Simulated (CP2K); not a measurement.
**Inner-shell spectrum of propionitrile**

Wanted: line positions and strengths at the C K and N K edges of propionitrile.

Method: linear-response TDDFT with core-valence separation, all-electron GAPW, in CP2K 2026.2.

**1. Starting point**

Bond lengths: C1–C2 1.519 Å, C2–C3 1.468 Å, C3–N4 1.160 Å, C1–H5 1.095 Å, C1–H6 1.096 Å, C1–H7 1.095 Å, C2–H8 1.096 Å, C2–H9 1.096 Å. Angles: C1–C2–C3 111.2°, C1–C2–H8 109.4°, C1–C2–H9 109.4°, C3–C2–H8 109.8°, C3–C2–H9 109.8°, H8–C2–H9 107.2°, C2–C1–H5 110.3°, C2–C1–H6 111.2°, C2–C1–H7 111.2°, H5–C1–H6 108.1°, H5–C1–H7 108.1°, H6–C1–H7 107.8°, C2–C3–N4 179.9°.

**2. Geometry**

The start structure is a rough guess, built from the bonding pattern.

run.inp reads:

```
&GLOBAL
  PROJECT mol
  RUN_TYPE GEO_OPT
  PRINT_LEVEL LOW
  PREFERRED_DIAG_LIBRARY SCALAPACK
&END GLOBAL
&MOTION
  &GEO_OPT
    OPTIMIZER BFGS
    MAX_ITER 60
    MAX_FORCE 6.0E-4
    MAX_DR 6.0E-3
    RMS_DR 3.0E-3
  &END GEO_OPT
&END MOTION
&FORCE_EVAL
  &DFT
    BASIS_SET_FILE_NAME BASIS_MOLOPT_UZH
    POTENTIAL_FILE_NAME POTENTIAL_UZH
    CHARGE 0
    &MGRID
      CUTOFF 320
      REL_CUTOFF 40
    &END MGRID
    &SCF
      EPS_SCF 1.0E-6
      MAX_SCF 60
    &END SCF
    &XC
      &XC_FUNCTIONAL PBE
      &END XC_FUNCTIONAL
    &END XC
  &END DFT
  &SUBSYS
    &CELL
      ABC 12 12 12
      PERIODIC XYZ
    &END CELL
    &TOPOLOGY
      &CENTER_COORDINATES
      &END CENTER_COORDINATES
    &END TOPOLOGY
    &COORD
      C    -0.955500    0.316800    0.008100
      C     0.329500   -0.400300   -0.368900
      C     1.426500   -0.037100    0.536000
      N     2.295200    0.248700    1.250300
      H    -1.762800    0.035400   -0.675500
      H    -1.267200    0.061000    1.026700
      H    -0.831000    1.404000   -0.041200
      H     0.165400   -1.483000   -0.336100
      H     0.599800   -0.145500   -1.399500
    &END COORD
    &KIND C
      BASIS_SET TZV2P-MOLOPT-PBE-GTH-q4
      POTENTIAL GTH-PBE-q4
    &END KIND
    &KIND N
      BASIS_SET TZV2P-MOLOPT-PBE-GTH-q5
      POTENTIAL GTH-PBE-q5
    &END KIND
    &KIND H
      BASIS_SET TZV2P-MOLOPT-PBE-GTH-q1
      POTENTIAL GTH-PBE-q1
    &END KIND
  &END SUBSYS
&END FORCE_EVAL
```

On the command line:

```bash
$ OMP_NUM_THREADS=2 cp2k.psmp -i run.inp -o run.out
```

Numbers of over 12 decimals in the logs are rounded to 6 here.

What it wrote:

```text
 [... set-up and first SCF ...]
    15 DIIS/Diag.  0.20E-06    1.1     0.00000023       -29.9659173044 -3.80E-13
  *** SCF run converged in    15 steps ***
  Electronic density on regular grids:        -22.0000000000        0.0000000000
  Core density on regular grids:               21.9999999985       -0.0000000015
  Total charge density on r-space grids:       -0.0000000015
  Total charge density g-space grids:          -0.0000000015
  Overlap energy of the core charge distribution:               7.75582e-06
[...]
Total charge density on r-space grids:       -0.0000000014
  Total charge density g-space grids:          -0.0000000014
  Overlap energy of the core charge distribution:               7.08005e-06
  Self energy of the core charge distribution:                -71.874177
  Core Hamiltonian energy:                                     22.113773
  Hartree energy:                                              29.249171
  Exchange-correlation energy:                                 -9.455513
  Total energy:                                               -29.966739
 ENERGY| Total FORCE_EVAL ( QS ) energy [hartree]            -29.966739
```

Elapsed: 3.3 min, on 2 threads of Arm Neoverse V1, shared host; peak memory 1 GiB.

The optimisation converged. Bond lengths (Å): C1–C2 1.538, C2–C3 1.462, C3–N4 1.165, C–H 1.097 to 1.100.

**3. C K edge, PBEh(45%), aug-cc-pVDZ**

One atom of each bonding pattern is excited: C1 (bonded to C and 3 H), C2 (bonded to 2 C and 2 H) and C3 (bonded to C and N).

run.inp reads:

```
&GLOBAL
  PROJECT mol
  RUN_TYPE ENERGY
  PRINT_LEVEL LOW
  PREFERRED_DIAG_LIBRARY SCALAPACK
&END GLOBAL
&FORCE_EVAL
  &DFT
    BASIS_SET_FILE_NAME EMSL_BASIS_SETS
    POTENTIAL_FILE_NAME POTENTIAL
    AUTO_BASIS RI_XAS MEDIUM
    CHARGE 0
    &MGRID
      CUTOFF 300
      REL_CUTOFF 50
      NGRIDS 5
    &END MGRID
    &QS
      METHOD GAPW
    &END QS
    &POISSON
      PERIODIC NONE
      PSOLVER WAVELET
    &END POISSON
    &SCF
      SCF_GUESS ATOMIC
      EPS_SCF 1.0E-07
      MAX_SCF 60
    &END SCF
    &XC
      &XC_FUNCTIONAL
        &HYB_GGA_XC_PBEH
          _BETA 0.45
        &END HYB_GGA_XC_PBEH
      &END XC_FUNCTIONAL
      &HF
        FRACTION 0.45
        &MEMORY
          MAX_MEMORY 3600
        &END MEMORY
      &END HF
    &END XC
    &XAS_TDP
      &DONOR_STATES
        DEFINE_EXCITED BY_INDEX
        ATOM_LIST 1 2 3
        STATE_TYPES 1s 1s 1s
        N_SEARCH 4
        LOCALIZE
      &END DONOR_STATES
      TAMM_DANCOFF T
      N_EXCITED 30
      GRID C 150 200
      &KERNEL
        RI_REGION 3
        &XC_FUNCTIONAL
          &HYB_GGA_XC_PBEH
            _BETA 0.45
          &END HYB_GGA_XC_PBEH
        &END XC_FUNCTIONAL
        &EXACT_EXCHANGE
          FRACTION 0.45
        &END EXACT_EXCHANGE
      &END KERNEL
    &END XAS_TDP
    &LOCALIZE
    &END LOCALIZE
  &END DFT
  &SUBSYS
    &CELL
      ABC 13 13 13
      PERIODIC NONE
    &END CELL
    &TOPOLOGY
      &CENTER_COORDINATES
      &END CENTER_COORDINATES
    &END TOPOLOGY
    &COORD
      C    -0.979394    0.320546    0.006707
      C     0.332011   -0.395639   -0.357543
      C     1.437581   -0.037636    0.529202
      N     2.308737    0.261803    1.241693
      H    -1.774309    0.017928   -0.686233
      H    -1.294602    0.066652    1.025936
      H    -0.862192    1.409089   -0.053882
      H     0.200056   -1.487454   -0.317411
      H     0.632113   -0.155289   -1.388469
    &END COORD
    &KIND C
      BASIS_SET aug-cc-pVDZ
      POTENTIAL ALL
    &END KIND
    &KIND N
      BASIS_SET aug-cc-pVDZ
      POTENTIAL ALL
    &END KIND
    &KIND H
      BASIS_SET aug-cc-pVDZ
      POTENTIAL ALL
    &END KIND
  &END SUBSYS
&END FORCE_EVAL
```

What it wrote:

```text
[banner, memory and clock lines left out]
 [... set-up lines ...]
 [... banner ...]
 TOTAL NUMBERS AND MAXIMUM NUMBERS
  Total number of            - Atomic kinds:                                   3
                             - Atoms:                                          9
                             - Shell sets:                                    57
                             - Shells:                                        61
                             - Primitive Cartesian functions:                103
                             - Cartesian basis functions:                    145
                             - Spherical basis functions:                    137
  Maximum angular momentum of the orbital basis functions:                     2
 SCF PARAMETERS         Density guess:                                    ATOMIC
                        max_scf:                                              60
                        max_scf_history:                                       0
                        max_diis:                                              4
                        eps_scf:                                        1.00E-07
                        eps_scf_history:                                0.00E+00
                        eps_diis:                                       1.00E-01
                        eps_eigval:                                     1.00E-05
                        level_shift [a.u.]:                             0.000000
                        Mixing method:                           DIRECT_P_MIXING
                        No outer SCF
 Extrapolation method: initial_guess
 Number of electrons:                                                         30
 Number of occupied orbitals:                                                 15
 Number of molecular orbitals:                                                15
 Number of orbital functions:                                                137
 Number of independent orbital functions:                                    137
 SCF WAVEFUNCTION OPTIMIZATION
  Step     Update method      Time    Convergence         Total energy    Change
     1 P_Mix/Diag. 0.40E+00    7.8     0.61844155      -172.6971982606 -1.73E+02
     2 P_Mix/Diag. 0.40E+00    2.5     0.41771883      -172.2297191631  4.67E-01
     3 P_Mix/Diag. 0.40E+00    2.5     0.22518351      -172.0396754535  1.90E-01
     4 P_Mix/Diag. 0.40E+00    2.4     0.14627134      -171.9601526559  7.95E-02
     5 P_Mix/Diag. 0.40E+00    2.5     0.09252610      -171.9252610202  3.49E-02
     6 DIIS/Diag.  0.48E-02    2.5     0.07431310      -171.9090804246  1.62E-02
     7 DIIS/Diag.  0.13E-02    2.6     0.00159067      -171.8918732205  1.72E-02
     8 DIIS/Diag.  0.85E-03    2.6     0.00119495      -171.8918765860 -3.37E-06
     9 DIIS/Diag.  0.11E-02    2.7     0.00054126      -171.8918765671  1.89E-08
    10 DIIS/Diag.  0.16E-03    2.6     0.00020303      -171.8918770127 -4.46E-07
    11 DIIS/Diag.  0.27E-04    2.5     0.00001766      -171.8918770367 -2.41E-08
    12 DIIS/Diag.  0.10E-04    2.6     0.00000401      -171.8918770375 -7.40E-10
    13 DIIS/Diag.  0.33E-05    2.5     0.00000205      -171.8918770376 -1.13E-10
    14 DIIS/Diag.  0.65E-06    2.5     0.00000130      -171.8918770376 -8.55E-12
    15 DIIS/Diag.  0.12E-05    2.6     0.00000063      -171.8918770376 -1.99E-13
    16 DIIS/Diag.  0.36E-06    2.6     0.00000016      -171.8918770376 -5.68E-13
    17 DIIS/Diag.  0.68E-07    2.6     0.00000004      -171.8918770376 -8.53E-14
  *** SCF run converged in    17 steps ***
  Electronic density on regular grids:        -22.5201873891        7.4798126109
  Core density on regular grids:               30.0000000000       -0.0000000000
  Hard and soft densities (Lebedev):         -144.8696023552     -137.3897895172
  Total Rho_soft + Rho1_hard - Rho1_soft      -30.0000002271
  Total charge density (r-space):              -0.0000002271
  Total Rho_soft + Rho0_soft (g-space):        -0.0000002718
  Overlap energy of the core charge distribution:               2.66309e-05
  Self energy of the core charge distribution:               -142.190186
  Core Hamiltonian energy:                                    -27.184389
  Hartree energy:                                              55.139387
  Exchange-correlation energy:                                 -5.775951
  Hartree-Fock Exchange energy:                               -10.733351
  GAPW| Exc from hard and soft atomic rho1:                    -8.262474
  GAPW| local Eh = 1 center integrals:                        -32.884940
  Total energy:                                              -171.891877
  !===========================================================================!
  !                              XAS TDP                                      !
  !    Starting TDDFPT driven X-rays absorption spectroscopy calculations     !
  !===========================================================================!
  # Create and initialize the XAS_TDP environment
 LOCALIZE| The spread relative to a set of orbitals is computed
 LOCALIZE| Orbitals to be localized: Those with index between          1 and        4
 LOCALIZE| Spread defined by the Berry phase operator
 LOCALIZE| Optimal unitary transformation generated by Jacobi algorithm
  XAS_TDP| Reference calculation: Restricted Closed-Shell Kohn-Sham
  XAS_TDP| Tamm-Dancoff Approximation (TDA): On
  XAS_TDP| Transition Dipole Representation: VELOCITY
  XAS_TDP| EPS_PGF_XAS: 1.0E-05 (= EPS_PGF_ORB)
  XAS_TDP| EPS_FILTER: 1.0E-10
  XAS_TDP| Radial Grid(s) Info: Kind,  na,  nr
                                   C, 150, 200
  XAS_TDP| RI Region's Radius:  3.00 Ang
  XAS_TDP| XC Kernel Functional(s) used for the kernel:
 [... set-up lines ...]
  XAS_TDP| Exact Exchange Kernel: Yes
  EXACT_EXCHANGE| Scale: 0.450
  EXACT_EXCHANGE| Potential : Coulomb
  EXACT_EXCHANGE| EPS_SCREENING: 1.0E-08
  XAS_TDP| Overlap matrix occupation:  1.00
  # Localizing core orbitals for better identification
    Spread Functional     sum_in -w_i ln(|z_in|^2)    sum_in w_i(1-|z_in|^2)
                          sum_in w_i(1-|z_in|^2)/n
    Initial Spread (Berry) :                 0.3719384327        0.3715543976
                                             0.0928885994
    Localization by iterative Jacobi rotation
    Localization  for spin   1 converged in      2 iterations
    Spread Functional     sum_in -w_i ln(|z_in|^2)    sum_in w_i(1-|z_in|^2)
                          sum_in w_i(1-|z_in|^2)/n
    Total Spread (Berry) :                   0.3661961626        0.3658246810
                                             0.0914561703
  # Diagonalize localized MOs wrt the KS matrix in the subspace of each excited
    atom for better donor state identification.
  # Assign the relevant subset of the    4  lowest energy MOs to excited atoms
                    Associated    Associated        Distance to   MO spread (Ang^2)
  Spin  MO index    atom index     atom kind    MO center (Ang)   -w_i ln(|z_ij|^2)
     1         2             2             C          7.190E-05           2.756E-02
     1         3             3             C          4.094E-05           2.758E-02
     1         4             1             C          5.753E-06           2.756E-02
  # Integrating the xc kernel on the atomic grids ...
      Excited atom, natoms in RI_REGION:
                 1                    8
                 2                    9
                 3                    8
  # Computing the RI 3-center Coulomb integrals ...
  # Computing the RI 3-center Exchange integrals for batch    1(/   2) of 2 atoms of kind: C
  # Start of calculations for donor state of type 1s for atom   2 of kind C
    The following localized MO(s) have been associated with the donor state(s)
    based on the overlap with the components of a minimal STO basis:
                                             Spin   MO index     overlap(sum)
                                                1          2          0.99107
    The next best overlap for spin 1 is 0.00000 for MO with index    1
    Mulliken population analysis retricted to the associated MO(s) yields:
                                                  Spin  MO index     charge
                                                     1         2      0.991
    Calculations done:
    First singlet XAS excitation energy (eV):                284.750070
  # Start of calculations for donor state of type 1s for atom   3 of kind C
    The following localized MO(s) have been associated with the donor state(s)
    based on the overlap with the components of a minimal STO basis:
                                             Spin   MO index     overlap(sum)
                                                1          3          0.99570
    The next best overlap for spin 1 is 0.00000 for MO with index    1
    Mulliken population analysis retricted to the associated MO(s) yields:
                                                  Spin  MO index     charge
                                                     1         3      0.996
    Calculations done:
    First singlet XAS excitation energy (eV):                282.550115
  # Computing the RI 3-center Exchange integrals for batch    2(/   2) of 1 atoms of kind: C
  # Start of calculations for donor state of type 1s for atom   1 of kind C
    The following localized MO(s) have been associated with the donor state(s)
    based on the overlap with the components of a minimal STO basis:
                                             Spin   MO index     overlap(sum)
                                                1          4          0.99091
    The next best overlap for spin 1 is 0.00000 for MO with index    1
    Mulliken population analysis retricted to the associated MO(s) yields:
                                                  Spin  MO index     charge
                                                     1         4      0.991
    Calculations done:
    First singlet XAS excitation energy (eV):                283.975165
  !===========================================================================!
  !     End of TDDFPT driven X-rays absorption spectroscopy calculations      !
  !===========================================================================!
 ENERGY| Total FORCE_EVAL ( QS ) energy [hartree]           -171.891877
```

Run time: 62 s. Hardware: 2 threads; peak memory 1.4 GiB.

137 basis functions. The leading line of an atom is its first one with 35 % of the strongest within 2.5 eV of its lowest line over the strength cut. The first lines with a strength over 0.0015, states within 0.01 eV together:

```csv
atom,energy (eV),states,"strength, one atom"
C1 (bonded to C and 3 H),283.98,1,0.0036
,284.79,1,0.0238
,284.93,2,0.0314
,285.39,1,0.0033
,285.45,1,0.0157
,286.35,1,0.0022
,286.60,1,0.0018
C2 (bonded to 2 C and 2 H),284.75,1,0.0082
,285.13,1,0.0150
,286.22,1,0.0086
,286.25,1,0.0106
,286.65,1,0.0039
,286.95,1,0.0196
,287.42,1,0.0044
C3 (bonded to C and N),282.55,1,0.0555
,282.58,1,0.0564
,286.13,1,0.0017
,287.16,1,0.0033
,287.21,1,0.0015
,287.31,1,0.0017
,287.68,1,0.0037
```

On this uncorrected scale the thresholds (GW2X ionisation energy less its shift, from the run below) lie at C1 286.5, C2 287.5 and C3 287.1 eV; lines above them are discretised continuum.

Broadened with Gaussians of full width 0.5 eV, alike atoms added (oscillator strength per eV; rows of zeros left out):

```csv
E (eV),sum,C1,C2,C3
282.00,0.006,0.000,0.000,0.006
282.25,0.069,0.000,0.000,0.069
282.50,0.199,0.000,0.000,0.199
282.75,0.145,0.000,0.000,0.145
283.00,0.027,0.000,0.000,0.027
283.25,0.001,0.000,0.000,0.001
283.50,0.001,0.001,0.000,0.000
283.75,0.004,0.004,0.000,0.000
284.00,0.007,0.007,0.000,0.000
284.25,0.006,0.005,0.001,0.000
284.50,0.034,0.026,0.008,0.000
284.75,0.107,0.085,0.021,0.001
285.00,0.120,0.087,0.031,0.002
285.25,0.073,0.047,0.025,0.001
285.50,0.042,0.036,0.007,0.000
285.75,0.016,0.012,0.003,0.001
286.00,0.024,0.002,0.019,0.003
286.25,0.046,0.005,0.037,0.004
286.50,0.037,0.009,0.027,0.002
286.75,0.046,0.011,0.033,0.002
287.00,0.066,0.019,0.039,0.008
287.25,0.082,0.046,0.024,0.012
287.50,0.084,0.053,0.020,0.010
287.75,0.053,0.023,0.021,0.009
288.00,0.067,0.008,0.053,0.007
288.25,0.096,0.004,0.084,0.008
288.50,0.061,0.006,0.045,0.009
288.75,0.037,0.008,0.023,0.007
289.00,0.036,0.012,0.017,0.007
289.25,0.043,0.025,0.011,0.007
289.50,0.036,0.020,0.012,0.004
289.75,0.026,0.008,0.015,0.003
290.00,0.030,0.002,0.024,0.004
290.25,0.036,0.001,0.030,0.005
290.50,0.028,0.002,0.018,0.008
290.75,0.020,0.001,0.010,0.009
291.00,0.015,0.000,0.006,0.009
291.25,0.008,0.001,0.003,0.004
291.50,0.009,0.005,0.003,0.002
291.75,0.016,0.009,0.005,0.002
292.00,0.018,0.007,0.007,0.004
292.25,0.021,0.007,0.011,0.003
292.50,0.022,0.008,0.010,0.004
292.75,0.033,0.008,0.011,0.015
```

[end of part 1 of 2]

[Banner, clock and machine lines of the logs are left out without a mark of their own.]

[Logs are printed without paths, hosts, clocks, repeated set-up lines and the standing remarks that a program may print on its own settings, such as how far it seeks lower states.]

[Hosts, paths, dates, database ids (printed as entryN), source tags and the programs' standing remarks are cut or masked in the printed files.]
